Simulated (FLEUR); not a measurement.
# Collinear magnetic orders of MnNi3 with FLEUR

Does MnNi3 prefer parallel or opposed moments?

Calculated with FLEUR MaX-R8.1; LDA (VWN); all-electron FLAPW, Dirac cores, scalar-relativistic bands.

### 1. Set-up

It takes space group Pm-3m (No. 221, cubic). Conventional cell: a = 3.593 Å, b = 3.593 Å, c = 3.593 Å, α = 90.00°, β = 90.00°, γ = 90.00°. Mn has 12 Ni at 2.54 Å nearest. Nearest to Ni lie 4 Mn at 2.54 Å and 8 Ni at 2.54 Å. Farther neighbours are not listed.

Structure file:

```xyz
4
Lattice="3.5930 0.0000 0.0000 0.0000 3.5930 0.0000 0.0000 0.0000 3.5930" Properties=species:S:1:pos:R:3 pbc="T T T"
Mn    0.0000    0.0000    0.0000
Ni    0.0000    1.7965    1.7965
Ni    1.7965    0.0000    1.7965
Ni    1.7965    1.7965    0.0000
```

### 2. Order 1, typed as ferro ++++

The parallel start comes first: it shows whether parallel moments hold.

inpgen writes inp.xml from crystal.txt; cutoffs, mixing, functional, smearing and local orbitals are then set in the file. The k list default-1 (kpts.xml, not shown) is a Γ-centred 8×8×8 mesh; where the ranks do not divide the number of points, some are split in two of half the weight.

The input, inp.xml:

```
<?xml version="1.0" encoding="UTF-8" standalone="no"?>
<fleurInput fleurInputVersion="0.39">
   <comment>
      MnNi3
   </comment>
   <calculationSetup>
      <cutoffs Kmax="3.6" Gmax="10.8" GmaxXC="10.8" numbands="0"/>
      <scfLoop itmax="90" minDistance="0.00002" maxIterBroyd="15" imix="Anderson" alpha="0.05" precondParam="0.0" spinf="2.0" sdNocoIR="T"/>
      <coreElectrons ctail="T" frcor="F" kcrel="0" coretail_lmax="0"/>
      <xcFunctional name="vwn" relativisticCorrections="F"/>
      <magnetism jspins="2"/>
      <soc l_soc="F" theta="0.0" phi="0.0" spav="F"/>
      <expertModes spex="0" secvar="F"/>
      <geometryOptimization l_f="F" forcealpha="1.0" forcemix="BFGS" epsdisp="0.00001" epsforce="0.00001"/>
      <ldaU l_linMix="F" mixParam="0.05" spinf="1.0"/>
   </calculationSetup>
   <cell>
      <bzIntegration valenceElectrons="69.0" mode="hist" fermiSmearingEnergy="0.00110248">
         <kPointListSelection listName="default-1"/>
         <xi:include xmlns:xi="http://www.w3.org/2001/XInclude" href="kpts.xml"> </xi:include>
      </bzIntegration>
      <xi:include xmlns:xi="http://www.w3.org/2001/XInclude" href="sym.xml"> </xi:include>
      <bulkLattice scale="1.0">
         <bravaisMatrix>
            <row-1>    6.7897859656877992     0.0000000000000000     0.0000000000000000</row-1>
            <row-2>    0.0000000000000000     6.7897859656877992     0.0000000000000000</row-2>
            <row-3>    0.0000000000000000     0.0000000000000000     6.7897859656877992</row-3>
         </bravaisMatrix>
      </bulkLattice>
   </cell>
   <atomSpecies>
      <species name="Manganese 3.500" element="Mn" atomicNumber="25">
         <mtSphere radius="2.34" gridPoints="773" logIncrement="0.016"/>
         <atomicCutoffs lmax="8" lnonsphr="6"/>
         <electronConfig flipSpins="F">
            <coreConfig>(1s1/2) (2s1/2) (2p1/2) (2p3/2)</coreConfig>
            <valenceConfig>(3s1/2) (3p1/2) (3p3/2) (4s1/2) (3d3/2) (3d5/2)</valenceConfig>
            <stateOccupation state="(3d3/2)" spinUp="1.25" spinDown="0.75"/>
            <stateOccupation state="(3d5/2)" spinUp="3.0" spinDown="0.0"/>
         </electronConfig>
         <energyParameters s="4" p="4" d="3" f="4"/>
         <lo type="SCLO" l="0" n="3" eDeriv="0"/>
         <lo type="SCLO" l="1" n="3" eDeriv="0"/>
      </species>
      <species name="Nickel (Ni1.001" element="Ni" atomicNumber="28">
         <mtSphere radius="2.34" gridPoints="773" logIncrement="0.016"/>
         <atomicCutoffs lmax="8" lnonsphr="6"/>
         <electronConfig flipSpins="F">
            <coreConfig>(1s1/2) (2s1/2) (2p1/2) (2p3/2)</coreConfig>
            <valenceConfig>(3s1/2) (3p1/2) (3p3/2) (4s1/2) (3d3/2) (3d5/2)</valenceConfig>
            <stateOccupation state="(3d3/2)" spinUp="1.6" spinDown="1.6"/>
            <stateOccupation state="(3d5/2)" spinUp="2.9005" spinDown="1.8995"/>
         </electronConfig>
         <energyParameters s="4" p="4" d="3" f="4"/>
         <lo type="SCLO" l="0" n="3" eDeriv="0"/>
         <lo type="SCLO" l="1" n="3" eDeriv="0"/>
      </species>
   </atomSpecies>
   <atomGroups>
      <atomGroup species="Manganese 3.500">
         <relPos label="                   1">.0000000000 .0000000000 .0000000000</relPos>
         <force calculate="T" relaxXYZ="TTT"/>
      </atomGroup>
      <atomGroup species="Nickel (Ni1.001">
         <relPos label="                   2">.0000000000 1.000/2.000 1.000/2.000</relPos>
         <relPos label="                   3">1.000/2.000 .0000000000 1.000/2.000</relPos>
         <relPos label="                   4">1.000/2.000 1.000/2.000 .0000000000</relPos>
         <force calculate="T" relaxXYZ="TTT"/>
      </atomGroup>
   </atomGroups>
   <output dos="F" band="F" slice="F">
      <bandDOS minEnergy="-.5*Htr" maxEnergy="0.5*Htr" sigma="0.015" storeEVData="T"/>
      <plotting iplot="0" polar="F">
         <plot TwoD="T" vec1="  1.0  0.0  0.0" vec2="  0.0  1.0  0.0" vec3="  0.0  0.0  1.0" zero="  0.0  0.0  0.0" file="plot"/>
      </plotting>
      <moessbauerParams electricFieldGradient="F" isomerShift="F" coreHyperfine="F" valenceHyperfine="F"/>
   </output>
</fleurInput>
```

The input, crystal.txt:

```
MnNi3
&input film=F cartesian=F /
3.59300000000  0.00000000000  0.00000000000
0.00000000000  3.59300000000  0.00000000000
0.00000000000  0.00000000000  3.59300000000
1.8897261246
1.0 1.0 1.0

4
25 0.00000000000  0.00000000000  0.00000000000 : 3.500
28 0.00000000000  0.50000000000  0.50000000000 : 1.001
28 0.50000000000  0.00000000000  0.50000000000 : 1.001
28 0.50000000000  0.50000000000  0.00000000000 : 1.001

&kpt div1=8 div2=8 div3=8 gamma=T /
```

Launch:

```bash
$ OMP_NUM_THREADS=1 inpgen -f crystal.txt > inpgen.log  # inp.xml is then edited as shown
$ OMP_NUM_THREADS=1 mpirun -n 4 fleur_MPI > fleur.log
```

Log:

```text
Welcome to FLEUR        (www.flapw.de)
      MaX-Release 8.1          (www.max-centre.eu)

 ========== k-point set info ==========
 Selected k-point list: default-1
 k-point list type: mesh
 0 x 0 x 0
 Number of k points: 36

 ------------Calculation Setup---------------------------
 Number of MPI-tasks      :            4
 Number of PE/node        :            4
 Number of OMP-threads    :            1
 k-points in parallel     :            4
 pe's per k-point         :            1
 No of k-point loops      :            9
 Eigenvalue solver        :       lapack
 Number of basis functions:          304
 Approximate size of matrices (H+S) per k-point:         0.001 GB
 --------------------------------------------------------
 Iteration:     1   Distance:      24.46726856 me/bohr^3
 Iteration:     2   Distance:      11.00826149 me/bohr^3
 Iteration:     3   Distance:      10.38991355 me/bohr^3
 Iteration:     4   Distance:       4.00403522 me/bohr^3
 Iteration:     5   Distance:       4.13214837 me/bohr^3
 Iteration:     6   Distance:       2.52482587 me/bohr^3
 Iteration:     7   Distance:       2.45211429 me/bohr^3
 Iteration:     8   Distance:       1.34551330 me/bohr^3
 Iteration:     9   Distance:       1.41515766 me/bohr^3
 Iteration:    10   Distance:       0.47813191 me/bohr^3
 Iteration:    11   Distance:       0.18416328 me/bohr^3
 Iteration:    12   Distance:       0.08279369 me/bohr^3
 Iteration:    13   Distance:       0.03892687 me/bohr^3
 Iteration:    14   Distance:       0.01444791 me/bohr^3
 Iteration:    15   Distance:       0.01087780 me/bohr^3
 Iteration:    16   Distance:       0.00971631 me/bohr^3
 Iteration:    17   Distance:       0.00991056 me/bohr^3
 Iteration:    18   Distance:       0.00240147 me/bohr^3
 Iteration:    19   Distance:       0.00124663 me/bohr^3
 Iteration:    20   Distance:       0.00064978 me/bohr^3
 Iteration:    21   Distance:       0.00066003 me/bohr^3
 Iteration:    22   Distance:       0.00012665 me/bohr^3
 Iteration:    23   Distance:       0.00006076 me/bohr^3
 Iteration:    24   Distance:       0.00004172 me/bohr^3
 Iteration:    25   Distance:       0.00001699 me/bohr^3

 ********************************************************************
 Run finished successfully
 Stop message:
   all done
 ********************************************************************

--- out.xml (last complete iteration) ---
<iteration numberForCurrentRun="   25" overallNumber="   25">
         <energyParameters units="Htr">
            <atomicEP atomType="1" spin="1" branch="4s" branchLowest="-2.62" branchHighest="1.82" value="0.1569831403"/>
            <atomicEP atomType="1" spin="1" branch="4p" branchLowest="-1.47" branchHighest="2.36" value="0.2863297799"/>
            <atomicEP atomType="1" spin="1" branch="3d" branchLowest="-9.99" branchHighest="0.37" value="0.2235086140"/>
            <atomicEP atomType="1" spin="1" branch="4f" branchLowest="-9.99" branchHighest="3.28" value="0.5953464398"/>
            <loAtomicEP atomType="1" spin="1" branch="3s" branchLowest="-26.73" branchHighest="-2.62" value="-2.6340029670"/>
            <loAtomicEP atomType="1" spin="1" branch="3p" branchLowest="-22.59" branchHighest="-1.47" value="-1.4987079343"/>
            <atomicEP atomType="2" spin="1" branch="4s" branchLowest="-3.47" branchHighest="1.53" value="0.1730936914"/>
            <atomicEP atomType="2" spin="1" branch="4p" branchLowest="-2.02" branchHighest="2.11" value="0.3188250214"/>
            <atomicEP atomType="2" spin="1" branch="3d" branchLowest="-9.99" branchHighest="0.32" value="0.2271730722"/>
            <atomicEP atomType="2" spin="1" branch="4f" branchLowest="-9.99" branchHighest="3.48" value="0.6425646318"/>
            <loAtomicEP atomType="2" spin="1" branch="3s" branchLowest="-35.41" branchHighest="-3.47" value="-3.4732059899"/>
            <loAtomicEP atomType="2" spin="1" branch="3p" branchLowest="-30.42" branchHighest="-2.02" value="-2.0336627585"/>
            <atomicEP atomType="1" spin="2" branch="4s" branchLowest="-2.50" branchHighest="1.91" value="0.1829624442"/>
            <atomicEP atomType="1" spin="2" branch="4p" branchLowest="-1.35" branchHighest="2.45" value="0.3082466536"/>
            <atomicEP atomType="1" spin="2" branch="3d" branchLowest="-9.99" branchHighest="0.49" value="0.3118257887"/>
            <atomicEP atomType="1" spin="2" branch="4f" branchLowest="-9.99" branchHighest="3.37" value="0.6137529267"/>
            <loAtomicEP atomType="1" spin="2" branch="3s" branchLowest="-26.68" branchHighest="-2.50" value="-2.5112886854"/>
            <loAtomicEP atomType="1" spin="2" branch="3p" branchLowest="-22.55" branchHighest="-1.35" value="-1.3795574381"/>
            <atomicEP atomType="2" spin="2" branch="4s" branchLowest="-3.45" branchHighest="1.54" value="0.1717280373"/>
            <atomicEP atomType="2" spin="2" branch="4p" branchLowest="-2.00" branchHighest="2.12" value="0.3164341141"/>
            <atomicEP atomType="2" spin="2" branch="3d" branchLowest="-9.99" branchHighest="0.34" value="0.2454347301"/>
            <atomicEP atomType="2" spin="2" branch="4f" branchLowest="-9.99" branchHighest="3.49" value="0.6394726999"/>
            <loAtomicEP atomType="2" spin="2" branch="3s" branchLowest="-35.39" branchHighest="-3.45" value="-3.4478810156"/>
            <loAtomicEP atomType="2" spin="2" branch="3p" branchLowest="-30.41" branchHighest="-2.00" value="-2.0092341357"/>
         </energyParameters>
         <bandgap value="0.0009808658" units="eV"/>
         <sumValenceSingleParticleEnergies value="-62.8784794769" units="Htr"/>
         <FermiEnergy value="0.2955987285" units="Htr"/>
         <valenceDensity>
            <mtCharges spin="1">
               <mtCharge atomType="1" total="8.4792790" s="1.1900816" p="3.1719161" d="4.0971691" f="0.0153233"/>
               <mtCharge atomType="2" total="8.8987951" s="1.2316141" p="3.2100126" d="4.4366873" f="0.0153335"/>
            </mtCharges>
            <mtCharges spin="2">
               <mtCharge atomType="1" total="5.2978571" s="1.1755383" p="3.1584696" d="0.9433358" f="0.0158027"/>
               <mtCharge atomType="2" total="8.3535865" s="1.2455382" p="3.2280326" d="3.8644971" f="0.0117573"/>
            </mtCharges>
            <spinDependentCharge spin="1" total="36.9068109" interstitial="1.7311466" mtSpheres="35.1756643"/>
            <spinDependentCharge spin="2" total="32.0931891" interstitial="1.7345726" mtSpheres="30.3586165"/>
            <totalCharge value="69.0000000000"/>
         </valenceDensity>
         <coreStates atomType="     1" atomicNumber=" 25" spin="1" kinEnergy="    525.0992009194" eigValSum="   -329.6453761104" lostElectrons=" 0.000000">
            <state n="1" l="0" j="0.5" energy="-235.1231391551" weight="1.0000000000"/>
            <state n="2" l="0" j="0.5" energy="-26.7333845321" weight="1.0000000000"/>
            <state n="2" l="1" j="0.5" energy="-22.8508242297" weight="1.0000000000"/>
            <state n="2" l="1" j="1.5" energy="-22.4690140967" weight="2.0000000000"/>
         </coreStates>
         <coreStates atomType="     1" atomicNumber=" 25" spin="2" kinEnergy="    525.6296449693" eigValSum="   -329.4590646488" lostElectrons=" 0.000000">
            <state n="1" l="0" j="0.5" energy="-235.1227735296" weight="1.0000000000"/>
            <state n="2" l="0" j="0.5" energy="-26.6774438950" weight="1.0000000000"/>
            <state n="2" l="1" j="0.5" energy="-22.8081944998" weight="1.0000000000"/>
            <state n="2" l="1" j="1.5" energy="-22.4253263622" weight="2.0000000000"/>
         </coreStates>
         <coreStates atomType="     2" atomicNumber=" 28" spin="1" kinEnergy="    675.3006668021" eigValSum="   -427.1794805934" lostElectrons=" 0.000000">
            <state n="1" l="0" j="0.5" energy="-300.5031827892" weight="1.0000000000"/>
            <state n="2" l="0" j="0.5" energy="-35.4068703559" weight="1.0000000000"/>
            <state n="2" l="1" j="0.5" energy="-30.8504232321" weight="1.0000000000"/>
            <state n="2" l="1" j="1.5" energy="-30.2095021081" weight="2.0000000000"/>
         </coreStates>
         <coreStates atomType="     2" atomicNumber=" 28" spin="2" kinEnergy="    675.4224289359" eigValSum="   -427.1331049583" lostElectrons=" 0.000000">
            <state n="1" l="0" j="0.5" energy="-300.5031275484" weight="1.0000000000"/>
            <state n="2" l="0" j="0.5" energy="-35.3928508580" weight="1.0000000000"/>
            <state n="2" l="1" j="0.5" energy="-30.8398663914" weight="1.0000000000"/>
            <state n="2" l="1" j="1.5" energy="-30.1986300803" weight="2.0000000000"/>
         </coreStates>
         <allElectronCharges>
            <spinDependentCharge spin="1" total="56.9068109" interstitial="1.7311466" mtSpheres="55.1756643"/>
            <spinDependentCharge spin="2" total="52.0931891" interstitial="1.7345726" mtSpheres="50.3586165"/>
            <totalCharge value="109.0000000003"/>
         </allElectronCharges>
         <magneticMomentsInMTSpheres units="muBohr">
            <globalMagMoment atomType="1" vec="0.00000   0.00000   3.18142"/>
            <localMagMoment atomType="1" vec="0.00000   0.00000   3.18142"/>
            <globalMagMoment atomType="2" vec="0.00000   0.00000   0.54521"/>
            <localMagMoment atomType="2" vec="0.00000   0.00000   0.54521"/>
         </magneticMomentsInMTSpheres>
         <moessbauerParams unitsHFF="kG" unitsIS="e/bohr^3" unitsEFG="Htr/bohr^2">
         </moessbauerParams>
         <totalEnergy value="    -5711.7747491346" units="Htr">
            <sumOfEigenvalues value="    -3284.9206768911">
               <coreElectrons value="-3222.0421974142"/>
               <valenceElectrons value="-62.8784794769"/>
            </sumOfEigenvalues>
            <densityCoulombPotentialIntegral value="-8771.6814082012"/>
            <densityEffectivePotentialIntegral value="-9080.8041779808"/>
            <chargeDenXCDenIntegral value="-233.5089630475"/>
            <FockExchangeEnergyValence value="0.0000000000"/>
            <FockExchangeEnergyCore value="0.0000000000"/>
            <atomTypeDependentContributions atomType="1">
               <electronNucleiInteractionDifferentMTs value="1379.0393369153"/>
               <MadelungTerm value="-10.0816617528"/>
            </atomTypeDependentContributions>
            <atomTypeDependentContributions atomType="2">
               <electronNucleiInteractionDifferentMTs value="5472.1922913864"/>
               <MadelungTerm value="-26.9952930216"/>
            </atomTypeDependentContributions>
            <tkbTimesEntropy value="0.0004896584"/>
            <freeEnergy value="-5711.7752387930"/>
            <extrapolationTo0K value="-5711.7749939638"/>
         </totalEnergy>
         <densityConvergence units="me/bohr^3">
            <chargeDensity spin="1" distance="0.0000116716"/>
            <chargeDensity spin="2" distance="0.0000069341"/>
            <overallChargeDensity distance="0.0000089356"/>
            <spinDensity distance="0.0000169932"/>
         </densityConvergence>
      </iteration>
```

The job ended after 22 s (4 MPI ranks of Arm Neoverse V2, shared host; peak memory 0.2 GiB).

Spin moment in the muffin-tin sphere by atom:

```csv
atom,spin moment in the muffin-tin sphere (μB)
Mn1,3.18
Ni2,0.55
Ni3,0.55
Ni4,0.55
```

Read from the output:

```yaml
free_energy: -155425.3222 eV
program_s_band_gap_on_this_mesh_in_a_metal_only_a_level_spacing: 9.81e-4 eV
magnetization: 4.814 μB
final_state: ferromagnetic
```

After 25 cycles the largest moment stands at 3.18 μB.

(Part 1 of 4 ends here.)

[Logs and program files are shortened in this print: banners, set-up blocks, solver, clock and traceback lines can be left out without a mark of their own.]

[Logs are printed without paths, hosts, clocks, repeated set-up lines and the standing remarks that a program may print on its own settings, such as how far it seeks lower states.]

[Hosts, paths, dates, database ids (printed as entryN), source tags and the programs' standing remarks are cut or masked in the printed files.]

[Where a cell is said to come from a database of computed structures, the database is the Materials Project.]
